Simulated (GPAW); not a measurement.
# Quasiparticle gap of NiS2 (1T monolayer) in GPAW

Aim: the G0W0 gap of NiS2 (1T monolayer) on PBE, step by step.

Method: PBE and many-body steps on it, plane waves, in GPAW 26.7.0.

### Step 1. Set-up

The cell holds 3 atoms: 1 Ni and 2 S. Cell: a = 3.388 Å, b = 3.388 Å, c = 13.800 Å, α = 90.0°, β = 90.0°, γ = 120.0°. Vacuum lies along c.

The start is a generated structure, not a measured one.

### Step 2. Relaxation

This step: GPAW 26.7.0; DFT, PBE, plane waves, PAW.

A relaxation at this level of theory: leftover forces would pass straight into the levels.

run.py reads:

```python
import json
import numpy as np
from gpaw.mpi import world
from ase import Atoms
from ase.constraints import FixSymmetry
from ase.filters import FrechetCellFilter
from ase.optimize import BFGS
from gpaw import GPAW, PW, FermiDirac

atoms = Atoms(['Ni', 'S', 'S'],
    cell=[[3.3878061800, 0.0000000000, 0.0000000000],
      [-1.6939030900, 2.9339262150, 0.0000000000],
      [0.0000000000, 0.0000000000, 13.8000000000]],
    scaled_positions=[[0.0000000000, 0.0000000000, 0.5000000000],
      [0.3333333333, 0.6666666667, 0.5997532234],
      [0.6666666667, 0.3333333333, 0.4002467766]],
    pbc=(True, True, False))
atoms.set_constraint(FixSymmetry(atoms))
atoms.calc = GPAW(mode=PW(700),
    xc='PBE',
    kpts={'size': (9, 9, 1), 'gamma': True},
    occupations=FermiDirac(0.02),
    convergence={'density': 1e-5},
    txt='relax.txt')
steps = []
opt = BFGS(FrechetCellFilter(atoms, mask=[1, 1, 0, 0, 0, 1]), logfile='bfgs.log')
opt.attach(lambda: steps.append([atoms.get_potential_energy(), atoms.cell[:], atoms.positions.copy(), atoms.get_forces()]))
converged = opt.run(fmax=0.03, steps=50)
res = {'converged': bool(converged), 'steps': steps, 'cell': atoms.cell[:], 'frac': atoms.get_scaled_positions()}

if world.rank == 0:
    with open('result.json', 'w') as f:
        json.dump(res, f, default=lambda x: x.tolist())
```

Launch:

```bash
mpirun -n 4 gpaw python run.py
```

Numbers of over 12 decimals in the logs are rounded to 6 here.

The log of the run:

```text
Step     Time          Energy          fmax
BFGS:    0       -15.697382        1.942640
BFGS:    1       -15.830989        1.711371
BFGS:    2       -16.080495        0.982126
[...]
BFGS:    8       -16.165777        0.031241
BFGS:    9       -16.165866        0.003380
```

Elapsed: 88 s, on 4 MPI ranks of Arm Neoverse V1, shared host; peak memory 1.1 GiB.

Step by step:

| step | energy less that of the first step (eV) | largest force (eV/Å) |
| --- | --- | --- |
| 1 | 0.0000 | 1.9426 |
| 2 | -0.1339 | 1.7114 |
| 3 | -0.3838 | 0.6677 |
| 4 | -0.4437 | 0.3424 |
| 5 | -0.4496 | 0.1800 |
| 6 | -0.4550 | 0.0461 |
| 7 | -0.4626 | 0.0783 |
| 8 | -0.4678 | 0.0901 |
| 9 | -0.4690 | 0.0312 |
| 10 | -0.4691 | 0.0034 |

The atoms that moved most (Å):

```
atom     dx     dy      dz  length
  S3  0.000  0.000   0.202   0.202
  S2  0.000  0.000  -0.202   0.202
```

The relaxed structure:

```xyz
3
Lattice="3.3545 0.0000 0.0000 -1.6772 2.9051 0.0000 0.0000 0.0000 13.8000" Properties=species:S:1:pos:R:3
Ni    0.0000    0.0000    6.9000
S     0.0000    1.9367    8.0749
S     1.6772    0.9684    5.7251
```

### Step 3. Ground state

The ground-state density comes first.

run.py reads:

```python
import json
import numpy as np
from gpaw.mpi import world
from ase import Atoms
from gpaw import GPAW, PW, FermiDirac

atoms = Atoms(['Ni', 'S', 'S'],
    cell=[[3.3544710401, 0.0000000000, 0.0000000000],
      [-1.6772355200, 2.9050571370, 0.0000000000],
      [0.0000000000, 0.0000000000, 13.8000000000]],
    scaled_positions=[[0.0000000000, 0.0000000000, 0.5000000000],
      [0.3333333333, 0.6666666667, 0.5851373918],
      [0.6666666667, 0.3333333333, 0.4148626082]],
    pbc=(True, True, False))
calc = GPAW(mode=PW(600),
    xc='PBE',
    kpts={'size': (12, 12, 1), 'gamma': True},
    occupations=FermiDirac(0.001),
    nbands=-7,
    convergence={'density': 1e-6, 'bands': -3},
    maxiter=100,
    txt='gs.txt')
atoms.calc = calc
res = {'energy': atoms.get_potential_energy()}
kpts = calc.get_ibz_k_points()
res['kpts'] = kpts
res['eigenvalues'] = [calc.get_eigenvalues(kpt=k) for k in range(len(kpts))]
res['n_electrons'] = calc.get_number_of_electrons()
calc.write('gs.gpw')

if world.rank == 0:
    with open('result.json', 'w') as f:
        json.dump(res, f, default=lambda x: x.tolist())
```

Launch:

```bash
mpirun -n 4 gpaw python run.py
```

The log of the run:

```text
__  _  _
 | _ |_)|_||  |
 |__||  | ||/\| - 26.7.0

Input parameters:
  mode=PW(ecut=600.0),
  convergence={'density': 1e-06, 'bands': -3},
  kpts=MonkhorstPack(size=(12, 12, 1), gamma=True),
  maxiter=100,
  nbands=-7,
  occupations=Occupations(name='fermi-dirac', width=0.001, fixmagmom=False),
  xc=XC(name='PBE')
  [... matrices ...]
Diagonalizing LCAO Hamiltonian
Converting LCAO to pw mode

         S

       Ni   S

Atoms  # Å, Bohr magnetons
|   | symbol |         x |        y |        z |    initial magnetic moments |
| 0 |     Ni |  0.000000 | 0.000000 | 6.900000 | ( 0.0000,  0.0000,  0.0000) |
| 1 |      S | -0.000000 | 1.936705 | 8.074896 | ( 0.0000,  0.0000,  0.0000) |
| 2 |      S |  1.677236 | 0.968352 | 5.725104 | ( 0.0000,  0.0000,  0.0000) |

Unit cell  # Å
| periodic |         x |        y |         z |   lengths |     angles |
|      yes |  3.354471 | 0.000000 |  0.000000 |  3.354471 |  90.000000 |
|      yes | -1.677236 | 2.905057 |  0.000000 |  3.354471 |  90.000000 |
|       no |  0.000000 | 0.000000 | 13.800000 | 13.800000 | 120.000000 |

Number of symmetries: 12
Symmetry operations  # r_c * U_cc + t_c -> r_c
|    | kind |            matrix            |
|  0 |  σ   |  1, 1, 0,  0,-1, 0,  0, 0, 1 |
|  1 |  S6  |  1, 1, 0, -1, 0, 0,  0, 0,-1 |
|  2 |  E   |  1, 0, 0,  0, 1, 0,  0, 0, 1 |
|  3 |  C2  |  1, 0, 0, -1,-1, 0,  0, 0,-1 |
|  4 |  C2  |  0, 1, 0,  1, 0, 0,  0, 0,-1 |
|  5 |  C3  |  0, 1, 0, -1,-1, 0,  0, 0, 1 |
|  6 |  S6  |  0,-1, 0,  1, 1, 0,  0, 0,-1 |
|  7 |  σ   |  0,-1, 0, -1, 0, 0,  0, 0, 1 |
|  8 |  σ   | -1, 0, 0,  1, 1, 0,  0, 0, 1 |
|  9 |  i   | -1, 0, 0,  0,-1, 0,  0, 0,-1 |
| 10 |  C3  | -1,-1, 0,  1, 0, 0,  0, 0, 1 |
| 11 |  C2  | -1,-1, 0,  0, 1, 0,  0, 0,-1 |

BZ-sampling:
  Number of BZ points: 144
  Number of IBZ points: 19

  Monkhorst-Pack size: [12, 12, 1]
  Monkhorst-Pack shift: [0.041667, 0.041667, 0.0]

K-points  # in reciprocal-cell coordinates
|     |                                coordinates |     weight |
|   0 | ( -0.00000000,  -0.00000000,   0.00000000) | 0.00694444 |
|   1 | (  0.08333333,  -0.00000000,   0.00000000) | 0.04166667 |
|   2 | (  0.16666667,  -0.08333333,   0.00000000) | 0.04166667 |
|   3 | (  0.16666667,  -0.00000000,   0.00000000) | 0.04166667 |
|   4 | (  0.25000000,  -0.08333333,   0.00000000) | 0.08333333 |
|   5 | (  0.25000000,  -0.00000000,   0.00000000) | 0.04166667 |
|   6 | (  0.33333333,  -0.16666667,   0.00000000) | 0.04166667 |
|   7 | (  0.33333333,  -0.08333333,   0.00000000) | 0.08333333 |
|   8 | (  0.33333333,  -0.00000000,   0.00000000) | 0.04166667 |
|   9 | (  0.33333333,   0.33333333,   0.00000000) | 0.01388889 |
| ... |                                            |            |
|  18 | (  0.50000000,   0.50000000,   0.00000000) | 0.02083333 |

Plane wave coefficients: 4517
Cutoff: 600.0 eV

Spin-components: 1 (collinear spins)
Bands:           21
Projectors:      16
Spin-degeneracy: 2
Datatype:        complex128

  Storage: CPU
  Wave functions: 28_772_688 bytes (7_193_172 per core)
  Projectors: 31_512_944 bytes (7_878_236 per core)
  [... matrices ...]
Parallelization:
  kpt:    4
  domain: 1
  band:   1

Density:
  Valence electrons: 28.0
  Components: 1
  Grid points: [20 20 80]
  Charge: 0.0  # |e|

Potential:
  Grid points: [20 20 80]

species:
  Ni:
    name:    Nickel
    Z:       28.0
    valence: 16
    core:    12
    charge:  0.0  # [|e|]
    compensation charges:
      type: gauss
      rc: 0.36  # [Å]
      lmax: 2
    cutoffs:
      filter: 2.14  # [Å]
      core: 1.98  # [Å]
    projectors
    | kind |    occ | energy [eV] | rcut [Å] |
    |   4s |  2.000 |      -5.642 |    1.164 |
    |   3p |  6.000 |     -71.394 |    1.207 |
    |   4p |  0.000 |      -1.226 |    1.207 |
    |   3d |  8.000 |      -8.875 |    1.138 |
    |    s |        |      21.570 |    1.164 |
    |    d |        |      18.337 |    1.138 |

    Using partial waves for Ni as LCAO basis

  S:
    name:    Sulfur
    Z:       16.0
    valence: 6
    core:    10
    charge:  0.0  # [|e|]
    compensation charges:
      type: gauss
      rc: 0.24  # [Å]
      lmax: 2
    cutoffs:
      filter: 1.77  # [Å]
      core: 1.66  # [Å]
    projectors
    | kind |    occ | energy [eV] | rcut [Å] |
    |   3s |  2.000 |     -17.254 |    0.974 |
    |   3p |  4.000 |      -7.008 |    0.979 |
    |    s |        |       9.957 |    0.974 |
    |    p |        |      20.203 |    0.979 |
    |    d |        |       0.000 |    0.900 |

    Using partial waves for S as LCAO basis

Reference energy: -63083.238242  # eV

eigensolver:
  PPCG
  Converge bands: -3
  niter=2

density mixing:
  MSR1-Mixer
  Pratt-step length: 0.05
  Maximum mixing coefficient: 0.75
  Old densities: 10
  SVD Regularization: 0.005
  Good broyden scale: 1.0
  Trust region scale: 1.0
  Backstep threshold: 4.0
  History deletion threshold: 6.0
  Fourier metric: weight=20.0, sigma=0.015

occupation numbers:
  Fermi-Dirac:
    width: 0.0010  # eV

poisson solver:
  ecut: 4800.0  # eV

xc functional:
  name: PBE with 2 nearest neighbor stencil

Initialization done in: 1.091 s

convergence criteria:
- Maximum integral of absolute [dens]ity change: 1e-06 electrons / valence electron
- Maximum [total energy] change in last 3 cyles: 0.0005 eV / valence electron
- Maximum integral of absolute [eigenst]ate change: 4e-08 eV^2 / valence electron
maximum number of iterations: 100

SCF iterations
|iter     |     time |      energy | eigst |  dens |
|iter:   1|  |  -16.435438 | +1.11 |       |
|iter:   2|  |  -16.283462 | -0.15 | -1.26 |
|iter:   3|  |  -16.184926 | -1.14 | -1.37 |
|iter:   4|  |  -16.160408 | -1.84 | -1.54 |
|iter:   5|  |  -16.160005 | -2.25 | -1.77 |
|iter:   6|  |  -16.160791c| -2.99 | -2.23 |
|iter:   7|  |  -16.160963c| -3.86 | -2.86 |
|iter:   8|  |  -16.160978c| -4.41 | -3.16 |
|iter:   9|  |  -16.160979c| -4.97 | -4.09 |
|iter:  10|  |  -16.160979c| -5.55 | -4.58 |
|iter:  11|  |  -16.160979c| -5.99 | -5.42 |
|iter:  12|  |  -16.160979c| -6.46 | -6.01c|
|iter:  13|  |  -16.160979c| -6.86 | -6.42c|
|iter:  14|  |  -16.160979c| -7.28 | -6.86c|
|iter:  15|  |  -16.160979c| -7.60c| -7.32c|

Converged in 15 steps
SCF loop duration: 9.537 s (0.636 s/step)
Energy contributions relative to reference atoms: (reference = -63083.238242)
  [... matrices ...]
Energy contributions:
  Kinetic:          10.784589
  Coulomb:         -10.420519
  Zero:              0.292736
  External:          0.000000
  Xc:              -16.817785
  Entropy:          -0.000000
  Spinorbit:         0.000000
  ----------------------------
  Free energy:     -16.160979
  Extrapolated:    -16.160979

dipole moment: (-3.475051, -6.018964, 0.000006)  # |e|*Ang

Fermi level: -1.124
Eigenvalues  # (at kpt = [-0.000, -0.000, 0.000])
| band index |      eig [eV] | occ [0-2] |
|          0 |       -65.862 |     2.000 |
|        ... |               |           |
|          6 |        -5.771 |     2.000 |
|          7 |        -5.771 |     2.000 |
|          8 |        -3.878 |     2.000 |
|          9 |        -3.878 |     2.000 |
|         10 |        -2.759 |     2.000 |
|         11 |        -2.202 |     2.000 |
|         12 |        -1.481 |     2.000 |
|         13 |        -1.481 |     2.000 |
|         14 |         0.425 |     0.000 |
|         15 |         0.425 |     0.000 |
|         16 |         3.644 |     0.000 |
|         17 |         4.130 |     0.000 |
|         18 |         4.888 |     0.000 |
|         19 |         5.561 |     0.000 |
|         20 |         6.921 |     0.000 |

Gap: 0.655 eV
Transition (v -> c):
  (s=0, k=0, n=13, [-0.00, -0.00, 0.00]) -> (s=0, k=15, n=14, [0.50, 0.25, 0.00])
Direct/indirect transitions are different
Direct gap: 1.092 eV
Transition at: (s=0, k=4, n=13, [0.25, -0.08, 0.00])
vacuum-level: 4.359  # V
# Writing to gs.gpw (mode='')
  [... matrices ...]
```

It took 12 s on 4 MPI ranks; peak memory 0.8 GiB; 49 s of CPU time.

This step gave:

```
total energy               : -16.16 eV
gap                        : 0.6551 eV
k of the valence top       : 0, 0, 0
k of the conduction bottom : 0.5, 0.25, 0
least direct gap           : 1.092 eV
```

The gap is indirect, with the least direct gap 0.44 eV higher.

### Step 4. Bands along the symmetry lines

The cheap functional maps the bands first; the places of the edges decide which points the dearer methods must see.

run.py reads:

```python
import json
import numpy as np
from gpaw.mpi import world
from gpaw import GPAW

path = [[0.000000, 0.000000, 0.000000],
    [0.062500, 0.000000, 0.000000],
    [0.125000, 0.000000, 0.000000],
    [0.187500, 0.000000, 0.000000],
    [0.250000, 0.000000, 0.000000],
    [0.312500, 0.000000, 0.000000],
    [0.375000, 0.000000, 0.000000],
    [0.437500, 0.000000, 0.000000],
    [0.500000, 0.000000, 0.000000],
    [0.479167, 0.041667, 0.000000],
    [0.458333, 0.083333, 0.000000],
    [0.437500, 0.125000, 0.000000],
    [0.416667, 0.166667, 0.000000],
    [0.395833, 0.208333, 0.000000],
    [0.375000, 0.250000, 0.000000],
    [0.354167, 0.291667, 0.000000],
    [0.333333, 0.333333, 0.000000],
    [0.291667, 0.291667, 0.000000],
    [0.250000, 0.250000, 0.000000],
    [0.208333, 0.208333, 0.000000],
    [0.166667, 0.166667, 0.000000],
    [0.125000, 0.125000, 0.000000],
    [0.083333, 0.083333, 0.000000],
    [0.041667, 0.041667, 0.000000],
    [0.000000, 0.000000, 0.000000]]
calc = GPAW('gs.gpw').fixed_density(kpts=path,
    symmetry='off',
    nbands=24,
    convergence={'bands': 20},
    txt='bands.txt')
res = {}
kpts = calc.get_ibz_k_points()
res['kpts'] = kpts
res['eigenvalues'] = [calc.get_eigenvalues(kpt=k) for k in range(len(kpts))]
res['n_electrons'] = calc.get_number_of_electrons()

if world.rank == 0:
    with open('result.json', 'w') as f:
        json.dump(res, f, default=lambda x: x.tolist())
```

Launch:

```bash
mpirun -n 4 gpaw python run.py
```

The log of the run:

```text
Diagonalizing LCAO Hamiltonian
Converting LCAO to pw mode
convergence criteria:
- Maximum integral of absolute [eigenst]ate change: 4e-08 eV^2 / valence electron
maximum number of iterations: 100

SCF iterations
|iter     |     time |      energy | eigst |  dens |
|iter:   1|  |             | +1.49 |       |
|iter:   2|  |             | +0.69 |       |
|iter:   3|  |             | -0.61 |       |
[...]
|iter:  12|  |             | -6.78 |       |
|iter:  13|  |             | -7.34 |       |
|iter:  14|  |             | -7.71c|       |
SCF steps: 14
  __  _  _
 | _ |_)|_||  |
 |__||  | ||/\| - 26.7.0

Input parameters:
  mode=PW(ecut=600.0),
  convergence={'bands': 20},
  gpts=array([20, 20, 80]),
  kpts=KPoints(kpts=array([[0.      , 0.      , 0.      ],
         [0.0625  , 0.      , 0.      ],
         [0.125   , 0.      , 0.      ],
         [0.1875  , 0.      , 0.      ],
[...]
[0.479167, 0.041667, 0.      ],
         [0.458333, 0.083333, 0.      ],
[...]
[0.416667, 0.166667, 0.      ],
[...]
[0.25    , 0.25    , 0.      ],
[...]
[0.125   , 0.125   , 0.      ],
         [0.083333, 0.083333, 0.      ],
         [0.041667, 0.041667, 0.      ],
         [0.      , 0.      , 0.      ]])),
  maxiter=100,
  nbands=24,
  occupations=Occupations(name='fermi-dirac', width=0.001, fixmagmom=False),
  parallel={},
  symmetry=Symmetry(point_group=False, time_reversal=False),
  xc=XC(name='PBE')
  [... matrices ...]
timing:  # [seconds]
  Total: 0.021  # ━━━━━━━━━━━━━━━━━━━━━━━━━━━━━━━━━━━━━━━━━━━━━━━━━━━━━━━━━━━
```

Elapsed: 14 s, on 4 MPI ranks; peak memory 0.88 GiB; 54 s of CPU time.

Numbers from this step:

* gap: 0.6551 eV
* k of the valence top: 0, 0, 0
* k of the conduction bottom: 0.25, 0.25, 0
* least direct gap: 0.9945 eV

The gap is 0.655 eV, as in the run before at this level.

Electronic bands along the path, in eV, zero at the top of the highest filled band:

```csv
point,band 11,band 12,band 13,band 14,band 15,band 16,band 17,band 18
Γ,-1.28,-0.72,0.00,0.00,1.91,1.91,5.12,5.61
halfway,-1.92,-1.10,-0.75,-0.47,0.66,1.71,5.99,6.46
M,-2.06,-2.05,-1.78,-1.76,1.37,1.73,5.34,6.97
halfway,-2.33,-2.07,-1.54,-1.34,1.03,1.29,6.39,8.13
K,-2.87,-2.17,-1.37,-1.37,0.92,0.92,7.02,8.71
halfway,-1.96,-1.25,-1.19,-0.34,0.94,1.14,6.52,6.62
Γ,-1.28,-0.72,0.00,0.00,1.91,1.91,5.12,5.61
```

### Step 5. Empty states on the mesh, 9×9×1 mesh, 228 bands

The sums over transitions need many empty states on a uniform mesh; this step solves for them.

run.py reads:

```python
import json
import numpy as np
from gpaw.mpi import world
from gpaw import GPAW

calc = GPAW('gs.gpw').fixed_density(kpts={'size': (9, 9, 1), 'gamma': True},
    nbands=266,
    convergence={'bands': 228},
    txt='nscf.txt')
calc.write('full.gpw', mode='all')
res = {}
kpts = calc.get_ibz_k_points()
res['kpts'] = kpts
res['eigenvalues'] = [calc.get_eigenvalues(kpt=k) for k in range(len(kpts))]
res['n_electrons'] = calc.get_number_of_electrons()

if world.rank == 0:
    with open('result.json', 'w') as f:
        json.dump(res, f, default=lambda x: x.tolist())
```

Launch:

```bash
mpirun -n 4 gpaw python run.py
```

The log of the run:

```text
Diagonalizing LCAO Hamiltonian
Converting LCAO to pw mode
convergence criteria:
- Maximum integral of absolute [eigenst]ate change: 4e-08 eV^2 / valence electron
maximum number of iterations: 100

SCF iterations
|iter     |     time |      energy | eigst |  dens |
|iter:   1|  |             | +4.62 |       |
|iter:   2|  |             | +3.37 |       |
|iter:   3|  |             | +2.24 |       |
[...]
|iter:  15|  |             | -7.11 |       |
|iter:  16|  |             | -7.37 |       |
|iter:  17|  |             | -7.69c|       |
SCF steps: 17
  __  _  _
 | _ |_)|_||  |
 |__||  | ||/\| - 26.7.0

Input parameters:
  mode=PW(ecut=600.0),
  convergence={'bands': 228},
  gpts=array([20, 20, 80]),
  kpts=MonkhorstPack(size=(9, 9, 1), gamma=True),
  maxiter=100,
  nbands=266,
  occupations=Occupations(name='fermi-dirac', width=0.001, fixmagmom=False),
  parallel={},
  xc=XC(name='PBE')
# Writing to full.gpw (mode='all')
  [... matrices ...]

timing:  # [seconds]
  Total: 0.080  # ━━━━━━━━━━━━━━━━━━━━━━━━━━━━━━━━━━━━━━━━━━━━━━━━━━━━━━━━━━━
```

Elapsed: 2.2 min, on 4 MPI ranks; peak memory 1.3 GiB.

Numbers from this step:

| Item | Value |
| --- | --- |
| gap | 0.6211 eV |
| k of the valence top | 0, 0, 0 |
| k of the conduction bottom | 0.2222, 0, 0 |
| least direct gap | 0.9575 eV |
| k points computed | 12 |
| lowest point of the top converged band, above the valence top | 76.8026 eV |

On this mesh the gap is 0.621 eV.

(Continued in part 2 of 2.)

[Paths, hosts, dates, memory and timing lines, banners, echoed tables and standing remarks are left out of the program output.]

[Logs are printed without paths, hosts, clocks, repeated set-up lines and the standing remarks that a program may print on its own settings, such as how far it seeks lower states.]

[Runs of the session that timed out or met a known fault of the program may be left out.]

[Hosts, paths, dates, database ids (printed as entryN), source tags and the programs' standing remarks are cut or masked in the printed files.]
